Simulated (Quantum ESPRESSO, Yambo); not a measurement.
# BiTeI (1T monolayer (Janus)): G0W0 with Yambo, start to end, part 3 of 3

How does a plane-wave GW calculation on BiTeI (1T monolayer (Janus)) run from the first input to the gap?

Quantum ESPRESSO 7.5 and Yambo 5.3.0; PBE and many-body steps on it, plane waves. Known limits of the many-body steps: not at the basis limit; no spin-orbit coupling.

So far. Step 3 (Bands along the symmetry lines): The gap is 1.524 eV, −0.010 eV from the run before at this level. Step 4 (Empty states on the mesh, 6×6×1 mesh, 397 bands): On this mesh the gap is 1.556 eV.

### Step 6. Screening and self-energy, 6×6×1 mesh, 203 bands, screening to 108.8 eV

G0W0 replaces the xc potential by the self-energy, built once from these orbitals. Only a window of levels is corrected, while the sums run over the empty bands that the input names.

This step: G0W0 on PBE, plane waves, norm-conserving pseudopotentials.

Input file gw2.in:

```
HF_and_locXC
gw0
dyson
ppa
em1d
rim_cut
rim_w
RandQpts= 3000000
RandGvec= 100 RL
CUTGeo= "slab z"
RandGvecW= 9 RL
EXXRLvcs= 88 Ry
VXCRLvcs= 352 Ry
Chimod= "HARTREE"
% BndsRnXp
 1 | 203 |
%
NGsBlkXp= 8 Ry
% LongDrXp
 1 | 1 | 0 |
%
% GbndRnge
 1 | 203 |
%
DysSolver= "n"
ExtendOut
PPAPntXp= 27.21138 eV
% QPkrange
 2 | 2 | 35 | 38 |
 1 | 1 | 35 | 38 |
%
```

Launch:

```console
$ OMP_NUM_THREADS=1 mpirun -n 8 yambo -F gw2.in -J gw2 -C gw2 > gw2.log
```

Log:

```text
 Yambo, version 5.3.0

 [02] CORE Variables Setup
 =========================

  [... cell, symmetries and grids as in the set-up ...]

  [02.05] Energies & Occupations
  ==============================

  [X] === General ===
  [X] Electronic Temperature                        :  0.000000  0.000000 [eV K]
  [X] Bosonic    Temperature                        :  0.000000  0.000000 [eV K]
  [X] Finite Temperature mode                       : no
  [X] El. density                                   :  0.26517E+24 [cm-3]
  [X] Fermi Level                                   : -0.008867 [eV]

  [X] === Gaps and Widths ===
  [X] Conduction Band Min                           :  1.555872 [eV]
  [X] Valence Band Max                              :  0.000000 [eV]
  [X] Filled Bands                                  :   36
  [X] Empty Bands                                   :    37   397
  [X] Direct Gap                                    :  1.914790 [eV]
  [X] Direct Gap localized at k                     :  1
  [X] Indirect Gap                                  :  1.555872 [eV]
  [X] Indirect Gap between kpts                     :  2  1
  [X] Last valence band width                       :  0.645333 [eV]
  [X] 1st conduction band width                     :  1.414338 [eV]

 [03] Transferred momenta grid and indexing
 ==========================================

 IBZ Q-points                                      :   7
 BZ  Q-points                                      :   36

 K/Q-points units:
 rlu = crystal or reduced units; cc = cartesian coordinates; iku = interal k-units

 Q [1]          [rlu]:  0.000000  0.000000  0.000000
 Q [2]          [rlu]: -0.80264E-18  0.16667       0.0000
 Q [3]          [rlu]: -0.16053E-17  0.33333       0.0000
 Q [4]          [rlu]:  0.24079E-17 -0.50000       0.0000
 Q [5]          [rlu]:  0.166667  0.166667  0.000000
 Q [6]          [rlu]:  0.166667  0.333333  0.000000
 Q [7]          [rlu]:  0.333333  0.333333  0.000000

 [04] Coloumb potential Random Integration (RIM)
 ===============================================

 Performing RIM of v_slab

  [04.01] RIM initialization
  ==========================

  * Diagonal components only detected *

  8 x (sBL volume)        :  0.030083 [a.u.]
  sBZ random points       :  3000000
  Points outside the sBZ  :  24001124
  RL volume               :  0.135374 [a.u.]
  Integrated volume       :  0.135368 [a.u.]

  [04.02] RIM integrals
  =====================

  Gamma point sphere radius             :  0.033941 [a.u.]
  Points outside the sphere             :  2398760
  [Int_sBZ(q=0) 1/q^2]*(Vol_sBZ)^(-1/3) =:  7.437435
                                 should be <:  7.795600

  Summary of Coulomb integrals for non-metallic bands |Q|[au] RIM/Bare

  Q [1] 0.100000E-4 0.954056 * Q [2] 0.144551 0.974944
  Q [5] 0.250370 1.017279 * Q [3] 0.289102 1.019021
  Q [6] 0.382446 1.016144 * Q [4] 0.433653 1.013957
  Q [7] 0.500739 1.010902
  Non-periodic chartesian directions : none
  Optical renormalization            :  30.23562 [au]
  Polarizability dimension           : length

 [05] Coloumb potential CutOffslab
 =================================

 Cut directionsZ
 Slab Cutoff:Z
 Symmetry test passed : yes

 [06] Dipoles
 ============

  [06.01] Setup: observables and procedures
  =========================================

  [WARNING] [x,Vnl] slows the Dipoles computation. To neglect it rename the ns.kb_pp file

 [07] Dynamic Dielectric Matrix (PPA)
 ====================================

 [SLK-Inversion]  Pools        :  2
 [SLK-Inversion]  BLACS grid   :  2  2

 [WR./gw2//ndb.pp]---------------------------------------------------------------
  Brillouin Zone Q/K grids (IBZ/BZ)                :    7   36    7   36
  RL vectors                                       :  29705 [WF]
  Coulomb cutoff potential                         : slab z
  Electronic Temperature                           :  0.000000 [K]
  Bosonic    Temperature                           :  0.000000 [K]
  PPA    diel. fun.  energies                      : Perdew, Burke & Ernzerhof(X)+Perdew, Burke & Ernzerhof(C)
  wavefunctions                                    : Perdew, Burke & Ernzerhof(X)+Perdew, Burke & Ernzerhof(C)
  Global Gauge                                     : length
  X matrix size                                    :   711
  X band range                                     :    1  203
  X e/h energy range                               : -1.000000 -1.000000 [eV]
  X Time ordering                                  : R
  X Hxc Kernel                                     : HARTREE
  X Drude frequency                                :  0.000000  0.000000
  X poles                                          :  100.0000 [o/o]
  RL vectors in the sum                            :  29705
  [r,Vnl] included                                 : yes
  Field direction                                  :  0.707107E-5  0.707107E-5   0.00000
  BZ energy Double Grid                            : no
  BZ energy DbGd points                            : 0
  BZ Q point size factor                           : -1.000000
  X Optical Averaged directions                    : none

 [08] Local Exchange-Correlation + Non-Local Fock
 ================================================

 [VXC] Plane waves :  203983
 [EXS] Plane waves :  25543

 QP @ state[ 1 ] K range:  1  2
 QP @ state[ 1 ] b range:   35   38

 [xc] Functional : Perdew, Burke & Ernzerhof(X)+Perdew, Burke & Ernzerhof(C)
 [xc] LIBXC used to calculate xc functional
  PP Number of Atomic Species                      :  3
  NLCC RL compoments                               :  203983
  PP Number of Atomic Species                      :  3
  NLCC RL compoments                               :  203983

 [xc] E_xc :  -59.21645 [Ha]
      E_xc :  -118.4329 [Ry]

  Local XC kind (lXC) : Perdew, Burke & Ernzerhof(X)+Perdew, Burke & Ernzerhof(C)
  Non-Local XC kind (nlXC) : Hartree-Fock

  Corrections @ K [1] :  [eV]
 <35|nlXC|35> = -14.88473  0.69357E-17 <35|lXC|35> = -12.99235  0.80558E-31
 <36|nlXC|36> = -14.88473  0.78177E-17 <36|lXC|36> = -12.99235 -0.47204E-16
 <37|nlXC|37> = -8.115719 -0.10705E-17 <37|lXC|37> = -11.21478  0.40007E-28
 <38|nlXC|38> = -8.835324  0.32639E-17 <38|lXC|38> = -12.04238 -0.16324E-31

  Corrections @ K [2] :  [eV]
 <35|nlXC|35> = -15.22354 -0.10015E-17 <35|lXC|35> = -13.12757 -0.47204E-16
 <36|nlXC|36> = -14.44125  0.52820E-17 <36|lXC|36> = -12.85972  0.23602E-16
 <37|nlXC|37> = -8.188241  0.12136E-17 <37|lXC|37> = -11.36219 -0.18882E-15
 <38|nlXC|38> = -8.922280 -0.97206E-18 <38|lXC|38> = -12.30015 -0.18882E-15

 [09] Dyson equation: Newton solver
 ==================================

  [09.01] RIM-W interpolation
  ===========================

  [WARNING] RIM-W works only for 2D semiconductors with slab cutoff
  Found compatible q grid: 2D
  q_min[ 1 ]:  0.16667      0.12899E-11   0.0000     [rlu]
   0.166667  0.083333  0.000000 [iku]
  q_min[ 2 ]:  0.80264E-18  0.16667       0.0000     [rlu]
  -0.13043E-10  0.16667       0.0000     [iku]
  G-vectors :   9
  G-vectors loaded:   61
  Number of interpolated frequencies:  2

  Evaluating coefficients q = 0
  Evaluating coefficients q = 0

  [09.02] RIM-W integrals
  =======================

  8 x (sBL volume)        :  0.030083 [a.u.]
  sBZ random points       :  3000000
  Points outside the sBZ  :  24001124
  RL volume               :  0.135374 [a.u.]
  Integrated volume       :  0.135368 [a.u.]

  [09.03] RIM integrals
  =====================

  Comparison between head Wc = W - v averages: < Wc > [au] RIM-W/RIM

   < -Wc [Q = 1] > 0.302532E-1 0.417090E-4 * < -Wc [Q = 2] > 0.005393 0.005258
   < -Wc [Q = 3] > 0.001074 0.001057 * < -Wc [Q = 4] > 0.376278E-3 0.372943E-3
   < -Wc [Q = 5] > 0.001541 0.001513 * < -Wc [Q = 6] > 0.522856E-3 0.517369E-3
   < -Wc [Q = 7] > 0.249849E-3 0.247735E-3

  Comparison between head Wc = W - v averages: < Wc > [au] RIM-W/RIM

   < -Wc [G = 1,G`=0] > 0.302532E-1 0.417090E-4 * < -Wc [G = 2,G`=0] >-0.001416 0.000000
   < -Wc [G = 3,G`=0] >-0.001416 0.000000 * < -Wc [G = 4,G`=0] >-0.464561E-4  0.00000
   < -Wc [G = 5,G`=0] >-0.464276E-4  0.00000 * < -Wc [G = 6,G`=0] > 0.130496E-3  0.00000
   < -Wc [G = 7,G`=0] > 0.130469E-3  0.00000 * < -Wc [G = 8,G`=0] >-0.950554E-5  0.00000
   < -Wc [G = 9,G`=0] >-0.950496E-5  0.00000

 [10] G0W0 (W PPA)
 =================

 [  GW  ] Bands range     :    1  203
 [GW/PPA] G damping       :  0.100000 [eV]

 QP @ state[ 1 ] K range:  1  2
 QP @ state[ 1 ] b range:   35   38

  Sc/G bands                                       :    1  203
  Sc/G damping                                     :  0.100000 ev
  Sc bands terminator                              : no
  Sx RL components                                 :  25543

  QP @ state[ 1 ] K range                          :  1  2
  QP @ state[ 1 ] b range                          :   35   38
  GF energies kind                                 : Perdew, Burke & Ernzerhof(X)+Perdew, Burke & Ernzerhof(C)
  GF WF`s kind                                     : Perdew, Burke & Ernzerhof(X)+Perdew, Burke & Ernzerhof(C)
  Xs energies kind                                 : Perdew, Burke & Ernzerhof(X)+Perdew, Burke & Ernzerhof(C)
  Xs WF`s kind                                     : Perdew, Burke & Ernzerhof(X)+Perdew, Burke & Ernzerhof(C)

 [14] Game Over & Game summary
```

Numbers from this step:

```yaml
g0w0_gap_on_the_points_computed: 2.492 eV
starting_gap_on_the_mesh: 1.556 eV
k_of_the_valence_top: 0, 0.1667, 0
k_of_the_conduction_bottom: 0, 0, 0
least_direct_g0w0_gap_on_the_computed_points: 2.904 eV
z_at_the_valence_top: 0.7555
z_at_the_conduction_bottom: 0.7697
```

The gap on the mesh goes from 1.56 eV to 2.49 eV, a correction of +0.94 eV. The start differs from the 1.53 eV found before because the two sample other k points.

Limits: finite bands, cutoff and mesh; no spin-orbit coupling. v1 is the top filled band, c1 the lowest empty one. Levels before and after the correction, in eV, zero at the valence-band top of each column:

```csv
,conduction bottom,valence top
Kohn-Sham,1.56,0.00
G0W0,2.49,0.00
```

```csv
,level,energy (eV)
Kohn-Sham,Γ v2-v1,-0.359
Kohn-Sham,Γ c1,1.556
Kohn-Sham,Γ c2,2.290
Kohn-Sham,(0 0.167 0) v2,-0.391
Kohn-Sham,(0 0.167 0) v1,0.000
Kohn-Sham,(0 0.167 0) c1,2.006
Kohn-Sham,(0 0.167 0) c2,2.649
G0W0,Γ v2-v1,-0.412
G0W0,Γ c1,2.492
G0W0,Γ c2,3.316
G0W0,(0 0.167 0) v2,-0.462
G0W0,(0 0.167 0) v1,0.000
G0W0,(0 0.167 0) c1,2.977
G0W0,(0 0.167 0) c2,3.718
```

### Step 7. Where the time went

Times are wall times on the hardware named with each run, good to a factor of about two.

```csv
step,time,memory (GiB)
ground state,64 s,2.1
bands along the symmetry lines,24 s,1.9
empty states on the mesh,3.8 min,4.0
```

### Step 8. Outcome

```
PBE gap                              : 1.52 eV, indirect
G0W0 gap on the mesh                 : 2.49 eV
G0W0 gap over the zone (rigid shift) : 2.46 eV
GW settings                          : 6×6×1 mesh, 203 bands, screening to 108.8 eV, Godby-Needs plasmon pole
known limits                         : not at the basis limit; no spin-orbit coupling
```

In words: G0W0 moves the gap on the mesh from 1.56 eV to 2.49 eV (+0.94 eV), with Z of 0.76 and 0.77 at the edges. The mesh misses the band edges by 0.03 eV in all; a rigid shift gives 2.46 eV for the zone. Only 2 of the mesh's irreducible points were corrected, so a valley elsewhere could overtake. The dearest step here is «screening and self-energy». Bands and cutoff are finite, so the gap is not at the basis limit. The miss can reach some tenths of an eV and take either sign; the mesh is an error of its own. In the G0W0 run levels were corrected at 2 k points alone, so a gap called «on the mesh» is the least over those, and an edge elsewhere would be missed. Where an edge is built on 6p states of lead, bismuth or thallium, scalar-relativistic gaps usually stand too wide, by a few tenths to over one eV. The many-body steps are scalar-relativistic: spin-orbit coupling is not in them.

[Paths, hosts, dates, memory and timing lines, banners, echoed tables and standing remarks are left out of the program output.]

[Logs are printed without paths, hosts, clocks, repeated set-up lines and the standing remarks that a program may print on its own settings, such as how far it seeks lower states.]

[Runs of the session that timed out or met a known fault of the program may be left out.]

[Hosts, paths, dates, database ids (printed as entryN), source tags and the programs' standing remarks are cut or masked in the printed files.]
